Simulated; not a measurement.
# How well the gap of SnSe2/SnSe2/SnSe2 (1T multilayer) can be computed

Wanted: the gap of SnSe2/SnSe2/SnSe2 (1T multilayer) by functionals, hybrids and G0W0, carried to the basis limit, with what remains uncertain.

Method: density functionals, hybrids, G0W0, plane waves, PAW.

## 1. The structure

The cell holds 9 atoms: 3 Sn and 6 Se. Its edges and angles: a = 3.870 Å, b = 3.870 Å, c = 58.600 Å, α = 90.0°, β = 90.0°, γ = 120.0°. It derives from Se2Sn1. Regions: layer 1 (SnSe2), 3 atoms (1 Sn and 2 Se); layer 2 (SnSe2), 3 atoms (1 Sn and 2 Se); layer 3 (SnSe2), 3 atoms (1 Sn and 2 Se). Vacuum lies along c.

As a file:

```cif
data_structure
_symmetry_space_group_name_H-M 'P 1'
_symmetry_Int_Tables_number 1
_cell_length_a 3.8700
_cell_length_b 3.8700
_cell_length_c 58.6000
_cell_angle_alpha 90.000
_cell_angle_beta 90.000
_cell_angle_gamma 120.000
_cell_volume 760.06
loop_
_atom_site_label
_atom_site_type_symbol
_atom_site_fract_x
_atom_site_fract_y
_atom_site_fract_z
_atom_site_occupancy
Sn1 Sn 0.00000 0.00000 0.39317 1
Se2 Se 0.33333 0.66667 0.42014 1
Se3 Se 0.66667 0.33333 0.36621 1
Sn4 Sn 0.00000 0.00000 0.50000 1
Se5 Se 0.33333 0.66667 0.52696 1
Se6 Se 0.66667 0.33333 0.47304 1
Sn7 Sn 0.00000 0.00000 0.60683 1
Se8 Se 0.33333 0.66667 0.63379 1
Se9 Se 0.66667 0.33333 0.57986 1
```

The start is a generated structure, not a measured one. At the settings of the band run the largest force is still 0.10 eV/Å. The Coulomb interaction is cut off across the vacuum.

## 2. Relaxing the structure

A relaxation at this level of theory: leftover forces would pass straight into the levels.

This step: DFT, PBE-D3(BJ), plane waves, PAW; PAW set soft_1.

Contents of input.yaml:

```yaml
crystal:
  lattice:
    - [3.87, 0.0, 0.0]
    - [-1.935, 3.3515183126, 0.0]
    - [0.0, 0.0, 58.6]
  atoms:
    - { symbol: Sn, position: [0.0, 0.0, 0.3931740614] }
    - { symbol: Se, position: [0.3333333333, 0.6666666667, 0.4201365188] }
    - { symbol: Se, position: [0.6666666667, 0.3333333333, 0.3662116041] }
    - { symbol: Sn, position: [0.0, 0.0, 0.5] }
    - { symbol: Se, position: [0.3333333333, 0.6666666667, 0.5269624573] }
    - { symbol: Se, position: [0.6666666667, 0.3333333333, 0.4730375427] }
    - { symbol: Sn, position: [0.0, 0.0, 0.6068259386] }
    - { symbol: Se, position: [0.3333333333, 0.6666666667, 0.6337883959] }
    - { symbol: Se, position: [0.6666666667, 0.3333333333, 0.5798634812] }
  periodic: [true, true, false]
kpoints:
  mp_grid: { grid: [6, 6, 1] }
hamiltonian:
  xc: pbe
  dispersion: d3bj
  pseudopotentials: { kind: paw, paw: { folder: soft_1 } }
scf:
  occupations: { method: fermi_dirac, width: 0.02 }
relax:
  f_tol: 0.01
  max_steps: 100
  cell: {}
```

On the command line:

```console
> dft run input.yaml --threads 3 --pin off --max-ram 92160MiB --backend cuda --events-out ev --progress --plain --runs-dir out --devices 1 --max-vram 13GiB
```

Numbers of over 12 decimals in the logs are rounded to 6 here.

The log of the run:

```text
GPUs: using 1 of 1 available (devices: 1).
Engine: dft, x86_64-unknown-linux-gnu
Pseudopotentials: kind: paw
Pseudopotential: Sn, paw, valence charge 14, recommended cutoff 420 eV (normal), soft_1/Sn.paw
Pseudopotential: Se, paw, valence charge 16, recommended cutoff 420 eV (normal), soft_1/Se.paw
Functional definition: PBE
  parameter kappa = 0.804
  parameter beta = 0.066725
  exchange = pbe_x(kappa = kappa, mu = beta*pi^2/3)
  correlation = pbe_c(beta = beta)
device memory: the entry about to start is reckoned to put 5.8 GiB on a device that reports 33.0 GiB free (of which the cap on the GPU budget leaves the run 13.0 GiB)
GPU FFT provider: cuFFT
GPU libraries: cuBLAS 13.8.2, cuFFT 12.4.0, cuSOLVER 12.3.4
Crystal: 9 atoms, lattice volume = 760.064 Å³
Basis set: ecut = 420 eV, 15003 PW (Γ), exchange–correlation on 54×54×800 points (8 copies of the dense FFT grid, shifted against one another)
Bands: 83, of which v1, the nominal top of the filled ones, is band 69 counted from 1 (68 counted from 0)
Symmetry: 12 space group operations
Space group: P-3m1 (ITA 164), of the structure as read, at distance tolerance 9.1e-5 Å
k-points: 7 of 36
Non-local potential: Sn, projectors of the file, l = 0: 2, l = 1: 2, l = 2: 2, l = 3: 1
Non-local potential: Se, projectors of the file, l = 0: 2, l = 1: 2, l = 2: 3, l = 3: 1
PAW form: soft (Blöchl's): semilocal exchange-correlation on the pseudo side does not see the compensation charge
PAW one-centre angular grid: Sn, 590 points (default); XC on 64 Gauss nodes
PAW one-centre angular grid: Se, 590 points (default); XC on 64 Gauss nodes
Initial density: superposition of atomic densities (neutral atoms: chi_scale 0, normalization atom)
Initial wavefunctions: pseudopotential atomic-orbital guess
GPU buffer pool allocated for 291600 grid points (all kernels)
GPU transforms: local potential and band sums: pruned to the plane-wave sphere, on 25×25×400
Functional: x = pbe(κ = 0.804, μ = 0.219515), c = pbe(β = 0.066725)
iter 1 solved again at ethr=2.24e-3 eV; its pass at ethr=3.10e-3 eV (dr2=3.09e0 eV) is discarded
SCF iter   1: F=—  HF=-50894.010061 eV  |F-HF|=—  |Δ(HF+E_count)|=         —  Δρ=1.65e-2  dr2=3.13e0  ethr=2.24e-3  ⟨swp⟩=3.0  Hψ=3531  notcnv=0
preconditioner: auto → Resta (q_TF=auto, 2.053 Å⁻¹)  ε∞=1.6  [insulator: Δε(μ)=1.028 eV  Ē_g=15.440 eV  σ=0.020 eV  W_gap=1.00  n_scr=128 (ndim 8)  ℏωp=11.9 eV  f_vac=0.673  D(μ)=0.00/eV (n_scr^D=0)  ε∞_Penn≈1.6  vacuum switching on, ρ_ref=1.7e-2 e/Å³]
SCF iter   2: F=—  HF=-50893.224247 eV  |F-HF|=—  |Δ(HF+E_count)|=   7.86e-1  Δρ=7.19e-3  dr2=3.97e-1  ethr=2.24e-3  ⟨swp⟩=4.1  Hψ=1094  notcnv=0
[...]
SCF converged after 7 iterations
Free energy (F): -50893.227590 eV
Harris-Foulkes:  -50893.227590 eV  (|F-HF|=9.24e-10)
Internal energy: -50893.227590 eV  (E = F + TS)
E sigma→0 (E₀):  -50893.227590 eV
Fermi energy:    -5.579021 eV
--- Per-component energies (eV) ---
  E_band       = -4502.949149
  E_kinetic    = 1168.792289
  E_local      = -1204330.810530  (includes V_loc(G=0)·N_el)
  E_nonlocal   = -1690.788450
  E_hartree    = 601619.788866
  E_xc         = -886.082149
  E_vxc        = -780.653706  (∫ρ·V_xc dr)
  E_paw        = -25895.114658  (= ΣΔE_a)
  E_vpaw       = -2109.063729  (= ΣTr[D̂ρ^β])
  E_aug_tail   = -0.001392  (compensation charges beyond the density's cutoff)
  E_ewald      = 579123.914488
  E_disp       = -2.926054  (pairwise vdW)
  E_smearing   = -0.000000  (= −TS)
  E_closure    = -0.000000  (closes the sum)
  Σ components = -50893.227590   (vs F -50893.227590, Δ=0.00e0)
--- Forces (eV/Å), atoms counted from 1 ---
  atom   1  Sn     0.00000000     0.00000000    -0.00001465
  atom   2  Se     0.00000000     0.00000000     0.00048746
  atom   3  Se     0.00000000    -0.00000000    -0.00041818
  atom   4  Sn     0.00000000    -0.00000000     0.00000000
  atom   5  Se     0.00000000     0.00000000     0.00075287
  atom   6  Se     0.00000000    -0.00000000    -0.00075287
  atom   7  Sn     0.00000000    -0.00000000     0.00001465
  atom   8  Se    -0.00000000     0.00000000     0.00041818
  atom   9  Se     0.00000000    -0.00000000    -0.00048746
  max |Σ_I F_I| component: 1.16e-18 eV/Å
--- 2D stress c σ (N/m, compression-positive) ---
        0.037973      -0.000000      -0.000000
        0.000000       0.037973      -0.000000
       -0.000000      -0.000000       0.000000
  P = ½ c Tr σ = 0.0380 N/m
--- Band table (eV; the first three rows and the last of 7) ---
  k-point 0: bands = [... 65 lower, -6.1022, -6.1022, -6.0415, -6.0415, -4.8006, -4.1708, -3.5982, -2.9387, ... 10 higher]
  k-point 1: bands = [... 65 lower, -6.2106, -6.0396, -6.0070, -5.9280, -4.0158, -3.7967, -3.5913, -2.2522, ... 10 higher]
  k-point 2: bands = [... 65 lower, -6.4763, -6.3351, -6.2464, -6.0734, -4.9679, -4.6279, -4.4040, -1.9795, ... 10 higher]
  k-point 6: bands = [... 65 lower, -6.8673, -6.8673, -6.3429, -6.3429, -4.7623, -4.2439, -3.7311, -1.3038, ... 10 higher]
  the weakly bound empty levels are not read free of the cell's end (no_gap_told)
--- Relaxed structure (6 steps of the walk, 5 accepted, 1 SCFs on fresh bases) ---
  F+E_penalty+E_count = -50893.22758982 eV   max|allowed force component| = 7.529e-4 eV/Å   (the final SCF, on the basis selected at the relaxed cell)
  cell:  # Å, volume = 748.0307 Å³
    - [3.839243, 0, 0]
    - [-1.919621, 3.324882, 0]
    - [0, 0, 58.6]
  atoms:
    - { symbol: Sn, position: [-5.088370216730642e-18, 0, 0.397714] }
    - { symbol: Se, position: [0.333333, 0.666667, 0.424911] }
    - { symbol: Se, position: [0.666667, 0.333333, 0.370521] }
    - { symbol: Sn, position: [0, 0, 0.5] }
    - { symbol: Se, position: [0.333333, 0.666667, 0.527166] }
    - { symbol: Se, position: [0.666667, 0.333333, 0.472834] }
    - { symbol: Sn, position: [5.088370216730643e-18, 0, 0.602286] }
    - { symbol: Se, position: [0.333333, 0.666667, 0.629479] }
    - { symbol: Se, position: [0.666667, 0.333333, 0.575089] }
```

The job ended after 19 s (1 × NVIDIA H100 80GB HBM3 (shared by 6 runs) with 3 threads of AMD EPYC 7R13 (Zen 3), shared host; peak memory 1.1 GiB).

Step by step:

```tsv
step	energy less that of the first step (eV)	largest force component (eV/Å)	volume (Å³)
1	0.0000	0.1029	760.06
2	0.0122	0.3911	733.13
3	-0.0335	0.0267	747.68
4	-0.0428	0.0105	744.81
5	-0.0458	0.0092	746.80
6	-0.0460	0.0007	748.03
7*	-0.0458	0.0008	748.03
```

Relaxation steps marked * repeat the geometry before them on a plane-wave basis chosen anew for their cell, so energy and pressure can jump there. Relaxation step 2 was tried and not accepted.

The run keeps the 12 symmetry operations that it works with, so distortions that break them were not tested.

```tsv
cell as run	before	after	change
a (Å)	3.870	3.839	-0.8 %
b (Å)	3.870	3.839	-0.8 %
```

The atoms that moved most (Å, along periodic axes as changes of fractional coordinates times the final cell, across vacuum about the mean position):

```tsv
atom	dx	dy	dz	length
Se2	0.000	0.000	0.280	0.280
Se9	0.000	0.000	-0.280	0.280
Sn7	0.000	0.000	-0.266	0.266
Sn1	0.000	0.000	0.266	0.266
Se3	0.000	0.000	0.253	0.253
Se8	0.000	0.000	-0.253	0.253
Se5	0.000	0.000	0.012	0.012
Se6	0.000	0.000	-0.012	0.012
```

## 3. PBE bands

The cheap functional maps the bands first; the places of the edges decide which points the dearer methods must see.

This step: DFT, PBE, plane waves, PAW; PAW set soft_1.

The cell differs from the one that the last finished run ended in (c 58.600 → 53.500 Å).

Contents of input.yaml:

```yaml
crystal:
  lattice:
    - [3.839242857, 0.0, 0.0]
    - [-1.9196214285, 3.3248818455, 0.0]
    - [0.0, 0.0, 53.5]
  atoms:
    - { symbol: Sn, position: [0.0, 0.0, 0.3879636365] }
    - { symbol: Se, position: [0.3333333333, 0.6666666667, 0.4177533485] }
    - { symbol: Se, position: [0.6666666667, 0.3333333333, 0.3581780851] }
    - { symbol: Sn, position: [0.0, 0.0, 0.5] }
    - { symbol: Se, position: [0.3333333333, 0.6666666667, 0.5297559054] }
    - { symbol: Se, position: [0.6666666667, 0.3333333333, 0.4702440946] }
    - { symbol: Sn, position: [0.0, 0.0, 0.6120363635] }
    - { symbol: Se, position: [0.3333333333, 0.6666666667, 0.6418219149] }
    - { symbol: Se, position: [0.6666666667, 0.3333333333, 0.5822466515] }
  periodic: [true, true, false]
kpoints:
  mp_grid: { grid: [6, 6, 1] }
  band_path:
    path:
      - [0, 0, 0]
      - [0.5, 0, 0]
      - [0.3333333333333, 0.3333333333333, 0]
      - [0, 0, 0]
    npoints: 10
hamiltonian:
  xc: pbe
  pseudopotentials: { kind: paw, paw: { folder: soft_1 } }
scf:
  occupations: { method: fermi_dirac, width: 0.02 }
  n_extra_bands: 7
output:
  eigenvalues: true
  forces: true
  stress: true
  write_density: true
  write_potential: true
  elf: true
  volumetric_format: npy
```

The log of the run:

```text
[...]
GPUs: using 1 of 1 available (devices: 1).
[...]
GPU FFT provider: cuFFT
GPU libraries: cuBLAS 13.8.2, cuFFT 12.4.0, cuSOLVER 12.3.4
Crystal: 9 atoms, lattice volume = 682.929 Å³
Basis set: ecut = 420 eV, 13307 PW (Γ), exchange–correlation on 54×54×720 points (8 copies of the dense FFT grid, shifted against one another)
Bands: 76, of which v1, the nominal top of the filled ones, is band 69 counted from 1 (68 counted from 0)
Symmetry: 12 space group operations
[...]
k-points: 7 of 36
[...]
GPU buffer pool allocated for 262440 grid points (all kernels)
[...]
SCF iter  10: F=-50890.301536 eV  HF=-50890.301536 eV  |F-HF|=4.58e-8  |Δ(HF+E_count)|=   2.04e-7  Δρ=2.22e-6  dr2=3.05e-8  ethr=7.25e-11  ⟨swp⟩=23.9  Hψ=6080  notcnv=0
SCF 1 converged in 10 iterations: F = -50890.301536 eV  dr2 = 3.05e-8
[...]
NSCF: frozen V_eff on 31 k-points
SCF converged after 10 iterations
Free energy (F): -50890.301536 eV
[...]
Internal energy: -50890.301536 eV  (E = F + TS)
E sigma→0 (E₀):  -50890.301536 eV
Fermi energy:    -5.579003 eV
[...]
--- Forces (eV/Å), atoms counted from 1 ---
  atom   1  Sn    -0.00000000     0.00000000    -0.06768813
  atom   2  Se    -0.00000000     0.00000000    -0.02583247
  atom   3  Se     0.00000000    -0.00000000    -0.09690704
  atom   4  Sn     0.00000000     0.00000000     0.00000000
  atom   5  Se    -0.00000000     0.00000000    -0.00750867
  atom   6  Se     0.00000000    -0.00000000     0.00750867
  atom   7  Sn     0.00000000    -0.00000000     0.06768813
  atom   8  Se     0.00000000     0.00000000     0.09690704
  atom   9  Se     0.00000000    -0.00000000     0.02583247
  max |Σ_I F_I| component: 1.39e-17 eV/Å
--- 2D stress c σ (N/m, compression-positive) ---
        3.849076       0.000000       0.000000
        0.000000       3.849076       0.000000
        0.000000       0.000000       0.000000
  P = ½ c Tr σ = 3.8491 N/m
--- Band table (eV; the first three rows and the last of 7) ---
  k-point 0: bands = [... 65 lower, -6.1022, -6.1022, -6.0415, -6.0415, -4.8006, -4.1708, -3.5981, -2.9387, ... 3 higher]
  k-point 1: bands = [... 65 lower, -6.2106, -6.0396, -6.0070, -5.9279, -4.0158, -3.7966, -3.5913, -2.2522, ... 3 higher]
  k-point 2: bands = [... 65 lower, -6.4763, -6.3351, -6.2464, -6.0734, -4.9679, -4.6279, -4.4040, -1.9795, ... 3 higher]
  k-point 6: bands = [... 65 lower, -6.8673, -6.8673, -6.3429, -6.3429, -4.7623, -4.2439, -3.7311, -1.3038, ... 3 higher]
```

Run time: 10 s. Hardware: 1 × NVIDIA H100 80GB HBM3 (shared by 6 runs) with 3 threads; peak memory 1.3 GiB; 10 s of CPU time.

In the SCF lines HF is the Harris–Foulkes energy and dr2 the Hartree energy of the density residual, in eV; the loop may stop once dr2 is under the threshold and the program's other checks hold. Hψ counts applications of the Hamiltonian.

Numbers from this step:

- filled bands: 69
- gap: 0.6446 eV
- valence top at: k = (0.100, 0.100, 0.000)
- conduction bottom at: M
- least direct gap: 0.9270 eV
- cell height: 53.50 Å
- thickness between outer atoms: 15.17 Å
- ionisation potential (top face): 5.888 eV
- electron affinity (top face): 5.243 eV

The gap is indirect, with the least direct gap 0.28 eV higher.

The electronic bands at the labelled points (eV, zero at the top of the highest nominally filled band):

```tsv
point	band 66	band 67	band 68	band 69	band 70	band 71	band 72	band 73
Γ	-0.21	-0.21	-0.15	-0.15	1.09	1.72	2.29	2.95
halfway	-0.45	-0.24	-0.22	-0.10	1.35	1.71	2.01	3.83
M	-0.80	-0.73	-0.48	-0.29	0.64	0.70	1.08	3.75
halfway	-1.05	-0.87	-0.61	-0.43	1.34	1.47	1.55	4.50
K	-0.98	-0.98	-0.46	-0.46	1.13	1.64	2.16	4.58
halfway	-1.00	-0.75	-0.28	-0.13	1.96	2.01	2.02	4.46
Γ	-0.21	-0.21	-0.15	-0.15	1.09	1.72	2.29	2.95
```

ELF in the ca plane at fractional y = 0.000, with atoms of Sn within 0.2 Å of it. It is the smooth field of the valence electrons, not physical close to the nuclei.

Ten even steps from '0' (0.00) to '9' (0.73), each cell a mean:
```
00000000000000000000233100232100000013310013
00000000000000000012343322343210001234332233
00000000000000002356665333466652013566543345
00000000000000024789986423589984116898743347
00000000000000136899986312589995127999742247
00000000000000135899986322589995126999742247
00000000000000013578876433578873014788643346
00000000000000001234554333345431002345433334
00000000000000000001233101333100000123320023
00000000000000000000232000232100000012310013
```
Columns run along c (16.0 Å, from fractional 0.22 to 0.52 of the cell), rows up along a (3.8 Å). Atoms in or near the plane, at fractional coordinates: Sn at (0.39, 0.00), Sn at (0.50, 0.00).

Electrostatic potential energy in the ca plane at fractional y = 0.000, with atoms of Sn within 0.2 Å of it. With pseudopotentials it is smooth inside the atoms' cores, unlike the true potential.

Values in eV, 6 rows by 16 columns, each cell a mean:
```
  0   0   0   0   0   0  -1  -6 -23 -23  -5  -1  -1  -7 -23 -23
  0   0   0   0   0   0  -1  -4 -14 -13  -4  -1  -2  -5 -15 -13
  0   0   0   0   0   0  -3  -7  -4  -4  -7  -3  -3  -7  -4  -4
  0   0   0   0   0   0  -2  -6  -5  -5  -6  -2  -3  -6  -5  -5
  0   0   0   0   0   0  -1  -4 -20 -19  -4  -1  -1  -5 -21 -18
  0   0   0   0   0   0  -1  -6 -19 -20  -6  -1  -1  -8 -18 -21
```
Columns run along c (16.0 Å, from fractional 0.22 to 0.52 of the cell; values clipped at the 3rd and 97th percentile), rows up along a (3.8 Å). Atoms in or near the plane, at fractional coordinates: Sn at (0.39, 0.00), Sn at (0.50, 0.00).

## 4. PBE+SOC

The many-body steps leave out spin-orbit coupling, so its effect is taken from a two-component run, with twice the bands.

This step: DFT, PBE with spin-orbit coupling, plane waves, PAW; PAW set soft_1.

Edit input.yaml of step 3 so:

```diff
@@ -20,13 +20,17 @@
     path:
-      - [0, 0, 0]
-      - [0.5, 0, 0]
-      - [0.3333333333333, 0.3333333333333, 0]
-      - [0, 0, 0]
-    npoints: 10
+      - [0.0, 0.0, 0.0]
+      - [0.5, 0.0, 0.0]
+      - [0.3333333333, 0.3333333333, 0.0]
+      - [0.1, 0.1, 0.0]
+      - [0.45, 0.0, 0.0]
+    npoints: 1
 hamiltonian:
   xc: pbe
-  pseudopotentials: { kind: paw, paw: { folder: soft_1 } }
+  pseudopotentials: { kind: paw_fr, paw: { folder: soft_1 } }
 scf:
   occupations: { method: fermi_dirac, width: 0.02 }
-  n_extra_bands: 7
+  n_extra_bands: 14
+magnetization:
+  noncollinear: true
+  spin_orbit: true
 output:
@@ -35,5 +39 @@
   stress: true
-  write_density: true
-  write_potential: true
-  elf: true
-  volumetric_format: npy
```

The log of the run:

```text
[...]
GPUs: using 1 of 1 available (devices: 1).
[...]
non-collinear run that drives no moment, with spin-orbit: no starting moment large enough to seed its density (crystal.atoms[].spin), no starting occupations that ask for one, no magnetisation constraint and no magnetic field, so the semilocal B_xc is pinned to zero
[...]
k-point 1: bands = [... 134 lower, -6.0098, -6.0098, -5.8512, -5.8512, -4.0120, -4.0120, -3.7909, -3.7909, ... 10 higher]
  k-point 2: bands = [... 134 lower, -6.2012, -6.2012, -6.0399, -6.0399, -4.9547, -4.9547, -4.6164, -4.6164, ... 10 higher]
  k-point 6: bands = [... 134 lower, -6.3851, -6.3851, -6.2977, -6.2977, -4.7553, -4.7553, -4.2377, -4.2377, ... 10 higher]
[key lines of the parts left out:]
SCF converged after 10 iterations
Magnetization: |M| = 0.0000 μB,  M = (+0.0000, +0.0000, +0.0000) μB
Free energy (F): -50897.720555 eV
Fermi energy:    -5.531914 eV
P = ½ c Tr σ = 3.9303 N/m
```

Elapsed: 22 s, on 1 × NVIDIA H100 80GB HBM3 (shared by 6 runs) with 3 threads; peak memory 1.5 GiB.

This step gave:

| Quantity | Value |
| --- | --- |
| gap | 0.6258 eV |
| valence top at | k = (0.000, 0.167, 0.000) |
| conduction bottom at | M |
| least direct gap | 0.9355 eV |
| ionisation potential (top face) | 5.851 eV |
| electron affinity (top face) | 5.225 eV |

The gap stands −0.02 eV against PBE.

(Continued in part 2 of 2.)

[Paths, hosts, dates, memory and timing lines, banners, echoed tables and standing remarks are left out of the program output.]

[Logs are printed without paths, hosts, clocks, repeated set-up lines and the standing remarks that a program may print on its own settings, such as how far it seeks lower states.]

[Runs of the session that timed out or met a known fault of the program may be left out.]

[Cells called generated may have been cut or substituted from an entry of the Crystallography Open Database or the Materials Project.]

[Hosts, paths, dates, database ids (printed as entryN), source tags and the programs' standing remarks are cut or masked in the printed files.]
